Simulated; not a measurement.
# Phonons of Ni3PbC antiperovskite

Question: is the lattice of Ni3PbC antiperovskite stable, and if so, what are its coupling constant and resistivity?

Method: DFT PBE, scalar-relativistic, plane waves, PAW.

The structure was built from a prototype and need not be the compound's stable phase.

**1. Set-up**

Symmetry: Pm-3m, No. 221, cubic system. Conventional cell: a = 4.062 Å, b = 4.062 Å, c = 4.062 Å, α = 90.00°, β = 90.00°, γ = 90.00°. Pb has 12 Ni at 2.87 Å nearest. Nearest to Ni lie 2 C at 2.03 Å and 8 Ni at 2.87 Å and 4 Pb at 2.87 Å. C has 6 Ni at 2.03 Å nearest. Farther neighbours are not listed.

**2. Rough relaxation**

Large forces or a large pressure at the start call for a first relaxation with loose thresholds.

Contents of input.yaml:

```yaml
crystal:
  lattice:
    - [4.0622, 0.0, 0.0]
    - [0.0, 4.0622, 0.0]
    - [0.0, 0.0, 4.0622]
  atoms:
    - { symbol: Pb, position: [0.0, 0.0, 0.0] }
    - { symbol: Ni, position: [0.5, 0.5, 0.0] }
    - { symbol: Ni, position: [0.5, 0.0, 0.5] }
    - { symbol: Ni, position: [0.0, 0.5, 0.5] }
    - { symbol: C, position: [0.5, 0.5, 0.5] }
kpoints:
  mp_grid: { grid: [6, 6, 6] }
hamiltonian:
  xc: pbe
scf:
  occupations: { method: gaussian, width: 0.1 }
output:
  forces: true
  stress: true
  eigenvalues: true
relax:
  adjacent_minimum: "off"
  f_tol: 0.05
  max_steps: 80
  cell: { stress_tol: 0.5 }
```

Launch:

```console
$ dft run input.yaml --threads 4 --pin off --max-ram 16384MiB --backend cpu --events-out ev --progress --plain --runs-dir out
```

Numbers of over 12 decimals in the logs are rounded to 6 here.

The log of the run:

```text
The last accepted step is kept in <dir> (removed where the run ends without a failure and the disk answers)
Engine: dft, aarch64-unknown-linux-gnu
Pseudopotentials: kind: paw
Pseudopotential: Pb, paw, valence charge 14, recommended cutoff 420 eV (normal), Pb.paw
Pseudopotential: Ni, paw, valence charge 18, recommended cutoff 420 eV (normal), Ni.paw
Pseudopotential: C, paw, valence charge 4, recommended cutoff 420 eV (normal), C.paw
Functional definition: PBE
  parameter kappa = 0.804
  parameter beta = 0.066725
  exchange = pbe_x(kappa = kappa, mu = beta*pi^2/3)
  correlation = pbe_c(beta = beta)
Crystal: 5 atoms, lattice volume = 67.032 Å³
Basis set: ecut = 420 eV, 1357 PW (Γ), exchange–correlation on 60×60×60 points (8 copies of the dense FFT grid, shifted against one another)
Bands: 44, of which v1, the nominal top of the filled ones, is band 36 counted from 1 (35 counted from 0)
Symmetry: 48 space group operations
Space group: Pm-3m (ITA 221), of the structure as read, at distance tolerance 4.1e-5 Å
k-points: 20 of 216
Non-local potential: Pb, projectors of the file, l = 0: 2, l = 1: 2, l = 2: 2, l = 3: 2
Non-local potential: Ni, projectors of the file, l = 0: 3, l = 1: 2, l = 2: 3, l = 3: 1
Non-local potential: C, projectors of the file, l = 0: 2, l = 1: 2, l = 2: 1
PAW form: soft (Blöchl's): semilocal exchange-correlation on the pseudo side does not see the compensation charge
PAW one-centre angular grid: Pb, 590 points (default); XC on 64 Gauss nodes
PAW one-centre angular grid: Ni, 590 points (default); XC on 64 Gauss nodes
PAW one-centre angular grid: C, 110 points (default); XC on 64 Gauss nodes
Initial density: superposition of atomic densities (neutral atoms: chi_scale 0, normalization atom), corrected by the library's trained network
Initial wavefunctions: pseudopotential atomic-orbital guess
Functional: x = pbe(κ = 0.804, μ = 0.219515), c = pbe(β = 0.066725)
SCF iter   1: F=—  HF=-29675.203720 eV  |F-HF|=—  |Δ(HF+E_count)|=         —  Δρ=3.89e-3  dr2=2.59e-3  ethr=1.77e-3  ⟨swp⟩=7.0  Hψ=3428  notcnv=0  defer=2
preconditioner: auto → Kerker (q_TF=auto, 2.761 Å⁻¹)  [metal: Δε(μ)=0.016 eV  Ē_g=10.250 eV  σ=0.100 eV  W_gap=0.09  n_scr=26 (ndim 8)  ℏωp=31.4 eV  f_vac=0.000  D(μ)=7.70/eV (n_scr^D=92)]
SCF iter   2: F=—  HF=-29675.203194 eV  |F-HF|=—  |Δ(HF+E_count)|=   5.26e-4  Δρ=1.98e-3  dr2=8.06e-4  ethr=3.59e-6  ⟨swp⟩=2.1  Hψ=1701  notcnv=0  defer=3
SCF iter   3: F=—  HF=-29675.203190 eV  |F-HF|=—  |Δ(HF+E_count)|=   3.62e-6  Δρ=4.13e-4  dr2=9.50e-5  ethr=1.12e-6  ⟨swp⟩=2.2  Hψ=1139  notcnv=0  defer=3
SCF iter   4: F=—  HF=-29675.203213 eV  |F-HF|=—  |Δ(HF+E_count)|=   2.30e-5  Δρ=1.50e-4  dr2=1.36e-5  ethr=1.32e-7  ⟨swp⟩=2.6  Hψ=1173  notcnv=0  defer=3
SCF iter   5: F=—  HF=-29675.203212 eV  |F-HF|=—  |Δ(HF+E_count)|=   1.85e-6  Δρ=4.26e-5  dr2=1.35e-6  ethr=1.89e-8  ⟨swp⟩=2.2  Hψ=1227  notcnv=0  defer=3
SCF iter   6: F=-29675.203211 eV  HF=-29675.203211 eV  |F-HF|=6.23e-9  |Δ(HF+E_count)|=   1.61e-7  Δρ=6.41e-6  dr2=2.14e-8  ethr=1.39e-10  ⟨swp⟩=8.6  Hψ=4410  notcnv=0
SCF 1 converged in 6 iterations: F = -29675.203211 eV  dr2 = 2.14e-8
  greatest PAW one-centre occupation: 1.001 electrons in one spin orbital (limit 2), on the Ni atom at site 1 (counted from 0), in its partial waves of l = 1
relax step   1: F+E_penalty+E_count = -29675.20321145 eV  Δ(F+E_penalty+E_count) = +0.000e0 eV  max|allowed force component| = 3.492e-28 eV/Å  Δτ_max = 0.0000 Å  P = -10.601 GPa  Ω = 67.032 Å³  (6 SCF iters, dr2 threshold 1.00e-7 eV, accepted)
Crystal: 5 atoms, lattice volume = 63.061 Å³
Basis set: ecut = 420 eV, 1237 PW (Γ), exchange–correlation on 60×60×60 points (8 copies of the dense FFT grid, shifted against one another)
Initial density: handed on by an earlier stage of this run
Initial wavefunctions: those handed on with the density
iter 1 solved again at ethr=1.62e-4 eV; its pass at ethr=3.10e-3 eV (dr2=1.17e-1 eV) is discarded
SCF iter   1: F=—  HF=-29675.410661 eV  |F-HF|=—  |Δ(HF+E_count)|=         —  Δρ=9.82e-3  dr2=1.18e-1  ethr=1.62e-4  ⟨swp⟩=1.5  Hψ=4092  notcnv=0
preconditioner: auto → Kerker (q_TF=auto, 2.789 Å⁻¹)  [metal: Δε(μ)=0.068 eV  Ē_g=10.601 eV  σ=0.100 eV  W_gap=0.35  n_scr=26 (ndim 8)  ℏωp=32.4 eV  f_vac=0.000  D(μ)=5.06/eV (n_scr^D=56)]
SCF iter   2: F=—  HF=-29675.392978 eV  |F-HF|=—  |Δ(HF+E_count)|=   1.77e-2  Δρ=5.30e-3  dr2=4.27e-2  ethr=1.62e-4  ⟨swp⟩=1.7  Hψ=916  notcnv=0
SCF iter   3: F=—  HF=-29675.383050 eV  |F-HF|=—  |Δ(HF+E_count)|=   9.93e-3  Δρ=1.57e-3  dr2=2.96e-3  ethr=5.93e-5  ⟨swp⟩=2.0  Hψ=1256  notcnv=0
SCF iter   4: F=—  HF=-29675.382365 eV  |F-HF|=—  |Δ(HF+E_count)|=   6.85e-4  Δρ=7.29e-4  dr2=2.47e-4  ethr=4.11e-6  ⟨swp⟩=2.2  Hψ=1118  notcnv=0
SCF iter   5: F=—  HF=-29675.382304 eV  |F-HF|=—  |Δ(HF+E_count)|=   6.01e-5  Δρ=1.60e-4  dr2=1.58e-5  ethr=3.42e-7  ⟨swp⟩=2.0  Hψ=1264  notcnv=0
SCF iter   6: F=—  HF=-29675.382303 eV  |F-HF|=—  |Δ(HF+E_count)|=   1.43e-6  Δρ=4.37e-5  dr2=1.19e-6  ethr=2.19e-8  ⟨swp⟩=2.3  Hψ=1331  notcnv=0
SCF iter   7: F=-29675.382303 eV  HF=-29675.382303 eV  |F-HF|=4.67e-8  |Δ(HF+E_count)|=   1.23e-7  Δρ=6.65e-6  dr2=1.98e-8  ethr=6.94e-10  ⟨swp⟩=7.0  Hψ=4121  notcnv=0
SCF 2 converged in 7 iterations: F = -29675.382303 eV  dr2 = 1.98e-8
relax step   2: F+E_penalty+E_count = -29675.38230288 eV  Δ(F+E_penalty+E_count) = -1.791e-1 eV  max|allowed force component| = 1.735e-29 eV/Å  Δτ_max = 0.0000 Å  P = -3.115 GPa  Ω = 63.061 Å³  energy of the carried Pulay correction = +3.163e-3 eV  (7 SCF iters, dr2 threshold 5.00e-7 eV, accepted)
Crystal: 5 atoms, lattice volume = 61.545 Å³
Basis set: ecut = 420 eV, 1213 PW (Γ), exchange–correlation on 60×60×60 points (8 copies of the dense FFT grid, shifted against one another)
iter 1 solved again at ethr=2.67e-5 eV; its pass at ethr=3.10e-3 eV (dr2=1.92e-2 eV) is discarded
SCF iter   1: F=—  HF=-29675.400501 eV  |F-HF|=—  |Δ(HF+E_count)|=         —  Δρ=3.98e-3  dr2=1.94e-2  ethr=2.67e-5  ⟨swp⟩=1.4  Hψ=4373  notcnv=0
preconditioner: auto → Kerker (q_TF=auto, 2.801 Å⁻¹)  [metal: Δε(μ)=0.077 eV  Ē_g=10.794 eV  σ=0.100 eV  W_gap=0.40  n_scr=26 (ndim 8)  ℏωp=32.8 eV  f_vac=0.000  D(μ)=4.96/eV (n_scr^D=56)]
SCF iter   2: F=—  HF=-29675.397615 eV  |F-HF|=—  |Δ(HF+E_count)|=   2.89e-3  Δρ=2.20e-3  dr2=7.18e-3  ethr=2.67e-5  ⟨swp⟩=1.0  Hψ=880  notcnv=0
SCF iter   3: F=—  HF=-29675.395948 eV  |F-HF|=—  |Δ(HF+E_count)|=   1.67e-3  Δρ=6.66e-4  dr2=4.94e-4  ethr=9.97e-6  ⟨swp⟩=1.9  Hψ=966  notcnv=0
SCF iter   4: F=—  HF=-29675.395846 eV  |F-HF|=—  |Δ(HF+E_count)|=   1.02e-4  Δρ=2.88e-4  dr2=3.83e-5  ethr=6.86e-7  ⟨swp⟩=2.0  Hψ=1103  notcnv=0
SCF iter   5: F=—  HF=-29675.395834 eV  |F-HF|=—  |Δ(HF+E_count)|=   1.23e-5  Δρ=5.48e-5  dr2=1.94e-6  ethr=5.32e-8  ⟨swp⟩=2.0  Hψ=1265  notcnv=0
SCF iter   6: F=-29675.395834 eV  HF=-29675.395834 eV  |F-HF|=8.18e-8  |Δ(HF+E_count)|=   1.47e-7  Δρ=1.60e-5  dr2=1.59e-7  ethr=6.94e-10  ⟨swp⟩=7.2  Hψ=4156  notcnv=0
SCF 3 converged in 6 iterations: F = -29675.395834 eV  dr2 = 1.59e-7
  greatest PAW one-centre occupation: 1.001 electrons in one spin orbital (limit 2), on the Ni atom at site 2 (counted from 0), in its partial waves of l = 1
relax step   3: F+E_penalty+E_count = -29675.39583351 eV  Δ(F+E_penalty+E_count) = -1.353e-2 eV  max|allowed force component| = 1.906e-29 eV/Å  Δτ_max = 0.0000 Å  P = +0.618 GPa  Ω = 61.545 Å³  energy of the carried Pulay correction = +4.422e-3 eV  (6 SCF iters, dr2 threshold 5.00e-7 eV, accepted)
[...]
relax step   4: F+E_penalty+E_count = -29675.39607748 eV  Δ(F+E_penalty+E_count) = -2.440e-4 eV  max|allowed force component| = 1.204e-29 eV/Å  Δτ_max = 0.0000 Å  P = -0.028 GPa  Ω = 61.791 Å³  energy of the carried Pulay correction = +4.216e-3 eV  (6 SCF iters, dr2 threshold 5.00e-7 eV, accepted)
Basis set: ecut = 420 eV, 1213 PW (Γ), exchange–correlation on 54×54×54 points (8 copies of the dense FFT grid, shifted against one another)
Initial wavefunctions: pseudopotential atomic-orbital guess (no wavefunctions were taken with the density)
iter 1 solved again at ethr=1.23e-7 eV; its pass at ethr=3.10e-3 eV (dr2=8.85e-5 eV) is discarded
SCF iter   1: F=—  HF=-29675.392187 eV  |F-HF|=—  |Δ(HF+E_count)|=         —  Δρ=2.10e-4  dr2=5.36e-6  ethr=1.23e-7  ⟨swp⟩=3.8  Hψ=5815  notcnv=0
preconditioner: auto → Kerker (q_TF=auto, 2.799 Å⁻¹)  [metal: Δε(μ)=0.068 eV  Ē_g=10.781 eV  σ=0.100 eV  W_gap=0.35  n_scr=26 (ndim 8)  ℏωp=32.7 eV  f_vac=0.000  D(μ)=5.68/eV (n_scr^D=80)]
SCF iter   2: F=—  HF=-29675.392207 eV  |F-HF|=—  |Δ(HF+E_count)|=   1.98e-5  Δρ=1.79e-4  dr2=9.40e-6  ethr=7.45e-9  ⟨swp⟩=2.0  Hψ=1606  notcnv=0
SCF iter   3: F=—  HF=-29675.392207 eV  |F-HF|=—  |Δ(HF+E_count)|=   6.42e-7  Δρ=2.99e-5  dr2=7.68e-8  ethr=7.45e-9  ⟨swp⟩=2.0  Hψ=1136  notcnv=0
SCF iter   4: F=—  HF=-29675.392207 eV  |F-HF|=—  |Δ(HF+E_count)|=   1.11e-8  Δρ=6.66e-6  dr2=5.12e-9  ethr=1.07e-10  ⟨swp⟩=2.2  Hψ=1619  notcnv=0
iter 5 did not close the SCF: its close was put off for the readings that it lacked (scf_convergence_deferred on its scf_iter line)
SCF iter   5: F=-29675.392207 eV  HF=-29675.392207 eV  |F-HF|=2.36e-10  |Δ(HF+E_count)|=   4.19e-8  Δρ=2.51e-6  dr2=2.21e-9  ethr=7.11e-12  ⟨swp⟩=2.1  Hψ=1611  notcnv=0
SCF iter   6: F=-29675.392207 eV  HF=-29675.392207 eV  |F-HF|=5.46e-11  |Δ(HF+E_count)|=   1.05e-9  Δρ=3.70e-7  dr2=9.29e-11  ethr=3.07e-12  ⟨swp⟩=3.9  Hψ=3667  notcnv=0
SCF 5 converged in 6 iterations: F = -29675.392207 eV  dr2 = 9.29e-11
relax step   5: F+E_penalty+E_count = -29675.39220666 eV  Δ(F+E_penalty+E_count) = +3.871e-3 eV  max|allowed force component| = 5.049e-30 eV/Å  Δτ_max = 0.0000 Å  P = -0.045 GPa  Ω = 61.791 Å³  stress off target by 4.46e-2 GPa  SCF on the basis re-selected at this cell (its energy is not comparable with the rows above)  (6 SCF iters)
basis re-selected at this cell: Δ(F+E_penalty+E_count) = +3.871e-3 eV, ΔP = -0.016 GPa vs the last step (what re-selecting the basis moved, of the pressure what is left beyond the Pulay correction that the steps carried, after the strain that the cell walked since its last selection, with what the two solves' SCF thresholds leave and, on support functions, any second-order correction that the steps lacked; it is no measure of the basis error at this ecutwfc). The dense FFT grid was sized anew with the basis: this SCF ran on 27×27×27 points, the steps before it on 30×30×30, so part of this shift can come from that change (see relax.cell in the input reference). [rest of the remark cut]
SCF converged after 6 iterations
Free energy (F): -29675.392207 eV
Harris-Foulkes:  -29675.392207 eV  (|F-HF|=5.46e-11)
Internal energy: -29675.363826 eV  (E = F + TS)
E sigma→0 (E₀):  -29675.378017 eV
Entropy (-TS):   -0.028380 eV (-5.676 meV/atom)
Fermi energy:    16.721309 eV
--- Per-component energies (eV) ---
  E_band       = -862.839699
  E_kinetic    = 1231.501006
  E_local      = -12573.809559  (includes V_loc(G=0)·N_el)
  E_nonlocal   = 2300.154503
  E_hartree    = 5324.058869
  E_xc         = -521.301822
  E_vxc        = -518.135314  (∫ρ·V_xc dr)
  E_paw        = -15412.685106  (= ΣΔE_a)
  E_vpaw       = -1950.668629  (= ΣTr[D̂ρ^β])
  E_aug_tail   = 0.001417  (compensation charges beyond the density's cutoff)
  E_ewald      = -10023.283134
  E_smearing   = -0.028380  (= −TS)
  E_closure    = -0.000000  (closes the sum)
  Σ components = -29675.392207   (vs F -29675.392207, Δ=0.00e0)
--- Forces (eV/Å), atoms counted from 1 ---
  atom   1  Pb     0.00000000     0.00000000     0.00000000
  atom   2  Ni     0.00000000    -0.00000000     0.00000000
  atom   3  Ni     0.00000000    -0.00000000    -0.00000000
  atom   4  Ni     0.00000000    -0.00000000     0.00000000
  atom   5  C     -0.00000000     0.00000000    -0.00000000
  max |Σ_I F_I| component: 2.00e-29 eV/Å
--- Stress (GPa, compression-positive) ---
       -0.044597       0.000000       0.000000
        0.000000      -0.044597      -0.000000
        0.000000      -0.000000      -0.044597
  P = ⅓ Tr σ = -0.0446 GPa (-0.446 kbar)
--- Band table (eV; the first three rows and the last of 20) ---
  k-point 0: bands = [... 32 lower, 15.8356, 15.8356, 15.8356, 16.0122, 17.2047, 18.8884, 18.8884, 18.8884, ... 4 higher]
  k-point 1: bands = [... 32 lower, 15.8358, 15.9252, 15.9722, 15.9722, 17.1199, 18.7065, 19.1060, 19.1060, ... 4 higher]
  k-point 2: bands = [... 32 lower, 15.6916, 15.8363, 16.3605, 16.3605, 17.1668, 18.5940, 19.4128, 19.4128, ... 4 higher]
  k-point 19: bands = [... 32 lower, 15.4818, 15.8520, 15.8520, 15.8520, 16.3918, 17.4669, 17.4669, 17.4669, ... 4 higher]
--- Relaxed structure (4 steps of the walk, 4 accepted, 1 SCFs on fresh bases) ---
  F+E_penalty+E_count = -29675.39220666 eV   max|allowed force component| = 5.049e-30 eV/Å   (the final SCF, on the basis selected at the relaxed cell)
  cell:  # Å, volume = 61.7912 Å³
    - [3.953444, 0, 0.0]
    - [0, 3.953444, 0]
    - [0, 0, 3.953444]
  atoms:
    - { symbol: Pb, position: [0, 0, 0] }
    - { symbol: Ni, position: [0.5, 0.5, 0] }
    - { symbol: Ni, position: [0.5, 0, 0.5] }
    - { symbol: Ni, position: [0, 0.5, 0.5] }
    - { symbol: C, position: [0.5, 0.5, 0.5] }
```

It took 5.8 s on 4 threads of Arm Neoverse V1, shared host; peak memory 0.43 GiB.

Relaxation path:

```
step  energy less that of the first step (eV)  largest force component (eV/Å)  pressure (GPa)  volume (Å³)
   1                                   0.0000                          0.0000          -10.60        67.03
   2                                  -0.1791                          0.0000           -3.11        63.06
   3                                  -0.1926                          0.0000            0.62        61.55
   4                                  -0.1929                          0.0000           -0.03        61.79
  5*                                  -0.1890                          0.0000           -0.04        61.79
```

Relaxation steps marked * repeat the geometry before them on a plane-wave basis chosen anew for their cell, so energy and pressure can jump there.

The run keeps the 48 symmetry operations that it works with, so distortions that break them were not tested.

```
conventional cell, symmetrised  before  after  change
                         a (Å)   4.062  3.953  -2.7 %
                         b (Å)   4.062  3.953  -2.7 %
                         c (Å)   4.062  3.953  -2.7 %
              volume (Å³/atom)   13.41  12.36  -7.8 %
```

Numbers from this step:

| Item | Value |
| --- | --- |
| pressure | -0.04460 GPa |
| volume per atom | 12.36 Å³ |
| metallic on mesh | yes |
| gap on the k-mesh | 0 eV |

The largest force is now zero by symmetry and the largest stress component 0.045 GPa.

**3. Relaxing cell and atoms**

Lattice constant and positions set the bands and the force constants, so the cell is relaxed first.

input.yaml, the sections that differ from step 2:

```yaml
crystal:
  lattice:
    - [3.9534438163, 0.0, 0.0]
    - [0.0, 3.9534438163, 0.0]
    - [0.0, 0.0, 3.9534438163]
  atoms:
    - { symbol: Pb, position: [0.0, 0.0, 0.0] }
    - { symbol: Ni, position: [0.5, 0.5, 0.0] }
    - { symbol: Ni, position: [0.5, 0.0, 0.5] }
    - { symbol: Ni, position: [0.0, 0.5, 0.5] }
    - { symbol: C, position: [0.5, 0.5, 0.5] }
relax:
  adjacent_minimum: "off"
  f_tol: 0.005
  max_steps: 80
  cell: { stress_tol: 0.05 }
# kpoints, hamiltonian, scf, output: as in step 2
```

The log of the run:

```text
[the first part of the log is left out]
  E_ewald      = -10023.283134
  E_smearing   = -0.028380  (= −TS)
  E_closure    = -0.000000  (closes the sum)
  Σ components = -29675.392207   (vs F -29675.392207, Δ=0.00e0)
[...]
--- Stress (GPa, compression-positive) ---
       -0.044605       0.000000       0.000000
       -0.000000      -0.044605       0.000000
        0.000000       0.000000      -0.044605
  P = ⅓ Tr σ = -0.0446 GPa (-0.446 kbar)
--- Band table (eV; the first three rows and the last of 20) ---
[...]
--- Relaxed structure (1 steps of the walk, 1 accepted, 1 SCFs on fresh bases) ---
[...]
cell:  # Å, volume = 61.7912 Å³
    - [3.9534438163, 0.0, 0.0]
    - [0.0, 3.9534438163, 0.0]
    - [0.0, 0.0, 3.9534438163]
  atoms:
    - { symbol: Pb, position: [0.0, 0.0, 0.0] }
    - { symbol: Ni, position: [0.500000, 0.500000, 0.0] }
    - { symbol: Ni, position: [0.500000, 0.0, 0.500000] }
    - { symbol: Ni, position: [0.0, 0.500000, 0.500000] }
    - { symbol: C, position: [0.500000, 0.500000, 0.500000] }
```

The job ended after 2.5 s (4 threads; peak memory 0.42 GiB; 8.7 s of CPU time).

Little changed from the start: no atom moved by 0.005 Å and no cell edge by 0.1 %.

This step gave:

| Quantity | Value |
| --- | --- |
| pressure | -0.04461 GPa |

The largest force is now zero by symmetry and the largest stress component 0.045 GPa, small enough for phonons.

(Continued in part 2 of 3.)

[Logs are printed without paths, hosts, clocks, repeated set-up lines and the standing remarks that a program may print on its own settings, such as how far it seeks lower states.]

[Hosts, paths, dates, database ids (printed as entryN), source tags and the programs' standing remarks are cut or masked in the printed files.]
